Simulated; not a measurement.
Rows from a G0W0 calculation on GaS (GaSe type monolayer) (G0W0 on PBE, plane waves, PAW; PAW set soft_1; 6×6×1 mesh, 193 empty bands, screening to 38 eV, PAW set soft_1 files), in eV. Spin-orbit coupling is left out.

```tsv
row	k	band	start	Σx	Σc at the solution	Vxc
A	(0.000, -0.500, 0.000)	c1	-3.726	-8.293	-3.050	-12.051
B	(0.000, -0.500, 0.000)	v1	-7.462	-15.966	1.946	-13.442
C	(0.000, -0.500, 0.000)	c2	-3.474	-9.549	-3.151	-13.894
D	(0.000, 0.167, 0.000)	c1	-2.717	-10.451	-3.317	-15.043
E	(0.000, 0.167, 0.000)	c2	-2.353	-7.668	-3.525	-12.195
F	(0.000, 0.167, 0.000)	v1	-6.270	-16.626	1.825	-14.309
```

Question: Work out each quasiparticle level and how far it moved.

The quasiparticle equation reads E = start + Σx + Σc(E) − Vxc.

```tsv
row	E (eV)	shift (eV)
A	-3.017	+0.709
B	-8.040	−0.578
C	-2.278	+1.195
D	-1.442	+1.275
E	-1.350	+1.003
F	-6.761	−0.492
```

The gap over the computed points goes from 2.54 eV to 3.74 eV.

Limits: not at the basis limit; coarse mesh for a sheet; no spin-orbit coupling.

Run time: 29 s on 1 × NVIDIA H100 80GB HBM3 (shared by up to 6 runs) with 3 threads of AMD EPYC 7R13 (Zen 3), shared host (G0W0, PBE, GaS, 4 atoms, k-mesh 6×6×1, cutoff 420 eV, 193 empty bands, screening cutoff 38 eV, contour deformation).

[Paths, hosts, dates, memory and timing lines, banners, echoed tables and standing remarks are left out of the program output.]

[Logs are printed without paths, hosts, clocks, repeated set-up lines and the standing remarks that a program may print on its own settings, such as how far it seeks lower states.]

[Runs of the session that timed out or met a known fault of the program may be left out.]

[Cells called generated may have been cut or substituted from an entry of the Crystallography Open Database or the Materials Project.]

[Hosts, paths, dates, database ids (printed as entryN), source tags and the programs' standing remarks are cut or masked in the printed files.]
